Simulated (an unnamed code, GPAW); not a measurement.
# A 3-layer slab of V(100): converging a work function

Aim: the settings at which the work function of a 3-layer slab of V(100) stops moving.

Method: unnamed-code plane waves; slab in vacuum with a dipole correction, relaxation, in the first sound run; inputs show where later runs differ, in GPAW 26.7.0 and the unnamed code.

Report form: the programs' logs are mostly left out.

## 1. Starting point

The cell holds 3 atoms: 3 V. Cell: a = 3.020 Å, b = 3.020 Å, c = 17.020 Å, α = 90.0°, β = 90.0°, γ = 90.0°. Vacuum lies along c.

## 2. Relaxing the atoms

The atoms are relaxed first, since the surface dipole, and with it the work function, follows the positions of the outer layers. The lowest 1 atoms are held at bulk positions and keep their forces.

Input file input.yaml:

```yaml
crystal:
  lattice:
    - [3.02, 0.0, 0.0]
    - [0.0, 3.02, 0.0]
    - [0.0, 0.0, 17.02]
  atoms:
    - { symbol: V, position: [0.0, 0.0, 0.4112808461] }
    - { symbol: V, position: [0.5, 0.5, 0.5] }
    - { symbol: V, position: [0.0, 0.0, 0.5887191539] }
kpoints:
  mp_grid: { grid: [10, 10, 1] }
hamiltonian:
  xc: pbe
scf:
  occupations: { method: fermi_dirac, width: 0.1 }
efield:
  axis: 3
  dipole_correction: true
  ramp_width: 0.05
relax:
  f_tol: 0.02
  max_steps: 60
  constraints: [{ sites: [0] }]
output:
  write_potential: true
  write_density: true
  volumetric_format: npy
```

Command:

```console
$ dft run input.yaml --threads 4 --pin off --max-ram 8192MiB --backend cpu --events-out ev --progress --plain --runs-dir out
```

Run time: 6.7 s. Hardware: 4 threads of Intel Xeon Platinum 8375C at 2.90GHz (Ice Lake), shared host; peak memory 0.52 GiB.

This run has no spin polarisation, although V can carry a moment.

Step by step:

```csv
step,energy less that of the first step (eV),largest force component (eV/Å)
1,0.0000,1.3481
2,-0.2279,0.8366
3,-0.3451,0.1338
4,-0.3477,0.0201
5,-0.3477,0.0021
```

Forces are held to the 8 operations that the run works with; a distortion that breaks them can't arise in this run.

The atoms that moved most (Å):

```
atom     dx     dy      dz  length
  V3  0.000  0.000  -0.422   0.422
  V2  0.000  0.000  -0.211   0.211
```

The relaxed structure:

```xyz
3
Lattice="3.0200 0.0000 0.0000 0.0000 3.0200 0.0000 0.0000 0.0000 17.0200" Properties=species:S:1:pos:R:3
V     0.0000    0.0000    7.0000
V     1.5100    1.5100    8.2990
V     0.0000    0.0000    9.5981
```

Numbers from this step:

```yaml
free_energy: -8734.5215 eV
smearing_term_ts: 0.1150 eV
symmetry_operations: 8
upper_work_function: 3.717 eV
lower_work_function: 3.717 eV
dipole_along_the_normal: 5.21e-6 e·Å
dipole_field: 6.07e-6 V/Å
vacuum_level_above: 5.527 eV
vacuum_level_below: 5.527 eV
```

Table of electrostatic potential energy of an electron (with the applied field's), less the Fermi level, planar mean by z:

z (Å), electrostatic potential energy of an electron (with the applied field's), less the Fermi level, planar mean (eV) and a bar from the least value:
```
        0        3.7 ##############################
        1        3.7 ##############################
        2        3.7 ##############################
        3        3.7 ##############################
        4        3.7 ##############################
        5        3.3 #############################
        6        0.2 ######################
        7       -9.0 ##
        8       -9.4 ##
        9      -10.2 
       10       -7.1 #######
       11        2.2 ###########################
       12        3.5 ##############################
       13        3.7 ##############################
       14        3.7 ##############################
       15        3.7 ##############################
       16        3.7 ##############################
```

The valence density, planar mean oscillates, so the rows of the table below give means over windows of 0.5 Å about each position, cut where the curve ends. Its maxima inside the range that stand out by 2 % of the span (Å: e/Å³): 6.95: 1.50, 8.37: 1.53, 9.64: 1.50. Its minima: 7.66: 0.632, 8.94: 0.632.

Valence density, planar mean against z; means over each step:

```csv
z (Å),"valence density, planar mean (e/Å³)"
3.0,1.5e-4
3.5,4.4e-4
4.0,0.00128
4.5,0.00385
5.0,0.0109
5.5,0.0310
6.0,0.102
6.5,0.624
7.0,1.38
7.5,0.830
8.0,1.14
8.5,1.29
9.0,0.769
9.5,1.35
10.0,0.814
10.5,0.146
11.0,0.0378
11.5,0.0135
12.0,0.00470
12.5,0.00161
13.0,5.4e-4
13.5,1.8e-4
14.0,6.1e-5
```

The relaxation lowered the energy of the cell by 0.348 eV.

## 3. The slab's potential

With the geometry fixed, the planar mean of the potential gives the vacuum level on each side.

This step: GPAW, PAW setups; slab in vacuum (GPAW 26.7.0).

Input file run.py:

```python
import json
import numpy as np
from ase import Atoms
from gpaw import GPAW, PW

slab = Atoms(
    ['V', 'V', 'V'],
    positions=[
        [0.00000, 0.00000, 7.00000],
        [1.51000, 1.51000, 8.29897],
        [-0.00000, 0.00000, 9.59807]],
    cell=[[3.02, 0.0, 0.0], [0.0, 3.02, 0.0], [0.0, 0.0, 17.02]],
    pbc=[True, True, False])

slab.calc = GPAW(mode=PW(400), xc='PBE', kpts={'size': (10, 10, 1), 'gamma': True},
                 occupations={'name': 'fermi-dirac', 'width': 0.1}, nbands='140%',
                 convergence={'density': 1e-05}, maxiter=200,
                 poissonsolver={'dipolelayer': 'xy'},
                 symmetry={'tolerance': 1e-3}, txt='slab.txt')
result = {}
energy = slab.get_potential_energy()
fermi = slab.calc.get_fermi_level()
v = slab.calc.get_electrostatic_potential().mean((0, 1)) - fermi
n = slab.calc.get_pseudo_density().mean((0, 1))
L = slab.cell[2, 2]
z = np.arange(len(v)) * L / len(v)
low, high = slab.positions[:, 2].min(), slab.positions[:, 2].max()
below, above = np.interp([low - 4.8, high + 4.8], z, v)
slopes = [np.interp(x, z, np.gradient(v, z)) for x in (low - 4.8, high + 4.8)]
eps = np.array([[slab.calc.get_eigenvalues(k, s) for k in range(len(slab.calc.get_ibz_k_points()))]
                for s in range(slab.calc.get_number_of_spins())]) - fermi
top, bottom = eps[eps < 0].max(), eps[eps > 0].min()
dipole = slab.get_dipole_moment()[2]
print(f'energy {energy:.4f} eV, Fermi level {fermi:.4f} eV, dipole {dipole:.5f} e A')
print(f'potential 4.8 A off the faces, from the Fermi level: lower {below:.4f} eV, upper {above:.4f} eV')
print(f'slope of the potential there: lower {slopes[0]:.5f}, upper {slopes[1]:.5f} eV/A')
print(f'nearest levels on the mesh: {top:.4f} and {bottom:.4f} eV')
print('magnetic moment', round(slab.get_magnetic_moment(), 3))
result.update(energy=energy, fermi=fermi, dipole=dipole, below=below, above=above, slopes=slopes, edges=[top, bottom],
              z=z.tolist(), v=v.tolist(), n=n.tolist(), positions=slab.positions.tolist(),
              forces=slab.get_forces(apply_constraint=False).tolist(), moments=slab.get_magnetic_moments().tolist())
json.dump(result, open('result.json', 'w'))
```

Command:

```console
$ OMP_NUM_THREADS=1 OPENBLAS_NUM_THREADS=1 python run.py
```

Numbers from this step:

```yaml
dipole_along_the_normal: -9.07e-6 e·Å
levels_nearest_the_fermi_level_on_the_mesh: -0.001804, 0.03967 eV from the Fermi level
upper_work_function: 3.709 eV
lower_work_function: 3.709 eV
```

Electrostatic potential energy of an electron (without an applied field's), less the Fermi level, planar mean against z:

z (Å), electrostatic potential energy of an electron (without an applied field's), less the Fermi level, planar mean (eV) and a bar from the least value:
```
      0.0        3.7 ##############################
      0.5        3.7 ##############################
      1.0        3.7 ##############################
      1.5        3.7 ##############################
      2.0        3.7 ##############################
      2.5        3.7 ##############################
      3.0        3.7 ##############################
      3.5        3.7 ##############################
      4.0        3.7 ##############################
      4.5        3.6 ##############################
      5.0        3.3 #############################
      5.5        2.5 ############################
      6.0        0.3 ########################
      6.5       -6.0 #############
      7.0      -13.9 
      7.5       -9.5 ########
      8.0      -11.6 ####
      8.5      -12.8 ##
      9.0       -8.9 #########
      9.5      -13.8 
     10.0       -8.0 ##########
     10.5       -0.5 #######################
     11.0        2.2 ###########################
     11.5        3.2 #############################
     12.0        3.5 ##############################
     12.5        3.7 ##############################
     13.0        3.7 ##############################
     13.5        3.7 ##############################
     14.0        3.7 ##############################
     14.5        3.7 ##############################
     15.0        3.7 ##############################
     15.5        3.7 ##############################
     16.0        3.7 ##############################
     16.5        3.7 ##############################
```

The pseudo valence density, planar mean oscillates, so the rows of the table below give means over windows of 1 Å about each position, cut where the curve ends. Its maxima inside the range that stand out by 2 % of the span (Å: e/Å³): 7.0: 1.70, 8.3: 1.75, 9.6: 1.70. Its minima: 7.7: 0.552, 8.9: 0.553.

The pseudo valence density, planar mean by z; means over each step:

z (Å), pseudo valence density, planar mean (e/Å³) and a bar:
```
        2       0.00 
        3       0.00 
        4       0.00 
        5       0.01 
        6       0.15 ####
        7       1.16 ##############################
        8       1.13 #############################
        9       0.95 ########################
       10       0.82 #####################
       11       0.05 #
       12       0.01 
       13       0.00 
       14       0.00
```

Force by atom:

```
atom  x (eV/Å)  y (eV/Å)  z (eV/Å)   size
  V1     0.000     0.000    -0.125  0.125
  V2     0.000     0.000     0.001  0.001
  V3     0.000     0.000     0.124  0.124
```

The potential is flat to 0.002 eV/Å where it is read, so the vacuum is wide enough. The geometry is the other program's minimum; here the largest force on a free atom is 0.12 eV/Å.

## 4. Cutoff 200

The cutoff limits how sharply the smooth valence waves can vary, which tells mostly near the atoms.

Edit run.py of step 3 so:

```diff
@@ -14,3 +14,3 @@
 
-slab.calc = GPAW(mode=PW(400), xc='PBE', kpts={'size': (10, 10, 1), 'gamma': True},
+slab.calc = GPAW(mode=PW(200), xc='PBE', kpts={'size': (10, 10, 1), 'gamma': True},
                  occupations={'name': 'fermi-dirac', 'width': 0.1}, nbands='140%',
```

The run finished. A setting was moved off its sound value on purpose, so it serves as a test and not as the result.

The fault put into the input: a cutoff under that of the base run: the energy of the cell lies 1.5 eV from the base value (ecut = 200).

Side by side:

```csv
quantity,this run,sound run,difference
upper work function (eV),3.7235,3.7087,0.0148
lower work function (eV),3.7275,3.7086,0.0190
```

## 5. Cutoff 300

Edit run.py of step 4 so:

```diff
@@ -14,3 +14,3 @@
 
-slab.calc = GPAW(mode=PW(200), xc='PBE', kpts={'size': (10, 10, 1), 'gamma': True},
+slab.calc = GPAW(mode=PW(300), xc='PBE', kpts={'size': (10, 10, 1), 'gamma': True},
                  occupations={'name': 'fermi-dirac', 'width': 0.1}, nbands='140%',
```

The run finished. A setting was moved off its sound value on purpose, so it serves as a test and not as the result.

The fault put into the input: a cutoff under that of the base run: the energy of the cell lies 0.24 eV from the base value (ecut = 300).

The two runs compared:

```csv
quantity,this run,sound run,difference
upper work function (eV),3.7131,3.7087,0.00446
lower work function (eV),3.7124,3.7086,0.00385
```

## 6. Cutoff 700: ecut = 700

Edit run.py of step 5 so:

```diff
@@ -14,3 +14,3 @@
 
-slab.calc = GPAW(mode=PW(300), xc='PBE', kpts={'size': (10, 10, 1), 'gamma': True},
+slab.calc = GPAW(mode=PW(700), xc='PBE', kpts={'size': (10, 10, 1), 'gamma': True},
                  occupations={'name': 'fermi-dirac', 'width': 0.1}, nbands='140%',
```

This step gave:

* dipole along the normal: -5.77e-6 e·Å
* levels nearest the Fermi level on the mesh: -0.001620, 0.03922 eV from the Fermi level
* upper work function: 3.708 eV
* lower work function: 3.708 eV

Electrostatic potential energy of an electron (without an applied field's), less the Fermi level, planar mean against z:

```
z (Å)  electrostatic potential energy of an electron (without an applied field's), less the Fermi level, planar mean (eV)
  0.0                                                                                                                3.71
  0.5                                                                                                                3.71
  1.0                                                                                                                3.71
  1.5                                                                                                                3.71
  2.0                                                                                                                3.71
  2.5                                                                                                                3.71
  3.0                                                                                                                3.70
  3.5                                                                                                                3.69
  4.0                                                                                                                3.66
  4.5                                                                                                                3.57
  5.0                                                                                                                3.30
  5.5                                                                                                                2.52
  6.0                                                                                                               0.308
  6.5                                                                                                               -6.03
  7.0                                                                                                               -13.9
  7.5                                                                                                               -9.45
  8.0                                                                                                               -11.6
  8.5                                                                                                               -12.8
  9.0                                                                                                               -8.78
  9.5                                                                                                               -13.8
 10.0                                                                                                               -7.98
 10.5                                                                                                              -0.489
 11.0                                                                                                                2.24
 11.5                                                                                                                3.20
 12.0                                                                                                                3.54
 12.5                                                                                                                3.65
 13.0                                                                                                                3.69
 13.5                                                                                                                3.70
 14.0                                                                                                                3.71
 14.5                                                                                                                3.71
 15.0                                                                                                                3.71
 15.5                                                                                                                3.71
 16.0                                                                                                                3.71
 16.5                                                                                                                3.71
```

Table of pseudo valence density, planar mean by z:

z (Å), pseudo valence density, planar mean (e/Å³) and a bar:
```
     0.00       0.00 
     0.49       0.00 
     0.97       0.00 
     1.30       0.00 
     1.78       0.00 
     2.27       0.00 
     2.76       0.00 
     3.24       0.00 
     3.57       0.00 
     4.05       0.00 
     4.54       0.00 
     5.02       0.01 
     5.51       0.03 #
     6.00       0.09 ##
     6.32       0.24 ####
     6.81       1.37 ########################
     7.29       1.10 ###################
     7.78       0.64 ###########
     8.27       1.74 ##############################
     8.59       1.15 ####################
     9.08       0.61 ###########
     9.56       1.69 #############################
    10.05       0.58 ##########
    10.54       0.10 ##
    10.86       0.05 #
    11.35       0.02 
    11.83       0.01 
    12.32       0.00 
    12.81       0.00 
    13.29       0.00 
    13.62       0.00 
    14.10       0.00 
    14.59       0.00 
    15.07       0.00 
    15.56       0.00 
    15.89       0.00 
    16.37       0.00 
    16.86       0.00
```

Force by atom:

```csv
atom,x (eV/Å),y (eV/Å),z (eV/Å),size
V1,0.000,0.000,-0.123,0.123
V2,0.000,0.000,0.001,0.001
V3,0.000,0.000,0.122,0.122
```

The upper face's work function is 3.708 eV, against 3.709 eV in the first plane-wave PBE run at this geometry.

## 7. K mesh 3×3

The mesh in the plane samples the bands: a metal's Fermi level needs it dense, and band edges must lie on it.

Edit run.py of step 6 so:

```diff
@@ -14,3 +14,3 @@
 
-slab.calc = GPAW(mode=PW(700), xc='PBE', kpts={'size': (10, 10, 1), 'gamma': True},
+slab.calc = GPAW(mode=PW(400), xc='PBE', kpts={'size': (3, 3, 1), 'gamma': True},
                  occupations={'name': 'fermi-dirac', 'width': 0.1}, nbands='140%',
```

The run finished with changed settings (kpts = [3, 3]); it serves as a test.

The two runs compared:

```csv
quantity,this run,sound run,difference
upper work function (eV),3.9729,3.7087,0.264
lower work function (eV),3.9727,3.7086,0.264
```

The two runs differ clearly in the upper work function: 3.97 eV against 3.71 eV.

## 8. K mesh 6×6

Edit run.py of step 7 so:

```diff
@@ -14,3 +14,3 @@
 
-slab.calc = GPAW(mode=PW(400), xc='PBE', kpts={'size': (3, 3, 1), 'gamma': True},
+slab.calc = GPAW(mode=PW(400), xc='PBE', kpts={'size': (6, 6, 1), 'gamma': True},
                  occupations={'name': 'fermi-dirac', 'width': 0.1}, nbands='140%',
```

The run finished with changed settings (kpts = [6, 6]); it serves as a test.

Side by side:

| quantity | this run | sound run | difference |
| --- | --- | --- | --- |
| upper work function (eV) | 3.7042 | 3.7087 | -0.00446 |
| lower work function (eV) | 3.7042 | 3.7086 | -0.00433 |

## 9. K mesh 15×15: kpts = [15, 15]

Edit run.py of step 8 so:

```diff
@@ -14,3 +14,3 @@
 
-slab.calc = GPAW(mode=PW(400), xc='PBE', kpts={'size': (6, 6, 1), 'gamma': True},
+slab.calc = GPAW(mode=PW(400), xc='PBE', kpts={'size': (15, 15, 1), 'gamma': True},
                  occupations={'name': 'fermi-dirac', 'width': 0.1}, nbands='140%',
```

This step gave:

```
dipole along the normal                    : -7.71e-6 e·Å
levels nearest the Fermi level on the mesh : -0.02627, 0.003080 eV from the Fermi level
upper work function                        : 3.713 eV
lower work function                        : 3.713 eV
```

The upper face's work function is 3.713 eV, against 3.709 eV in the first plane-wave PBE run at this geometry.

(Continued in part 2 of 2.)

[Logs are printed without paths, hosts, clocks, repeated set-up lines and the standing remarks that a program may print on its own settings, such as how far it seeks lower states.]

[Hosts, paths, dates, database ids (printed as entryN), source tags and the programs' standing remarks are cut or masked in the printed files.]
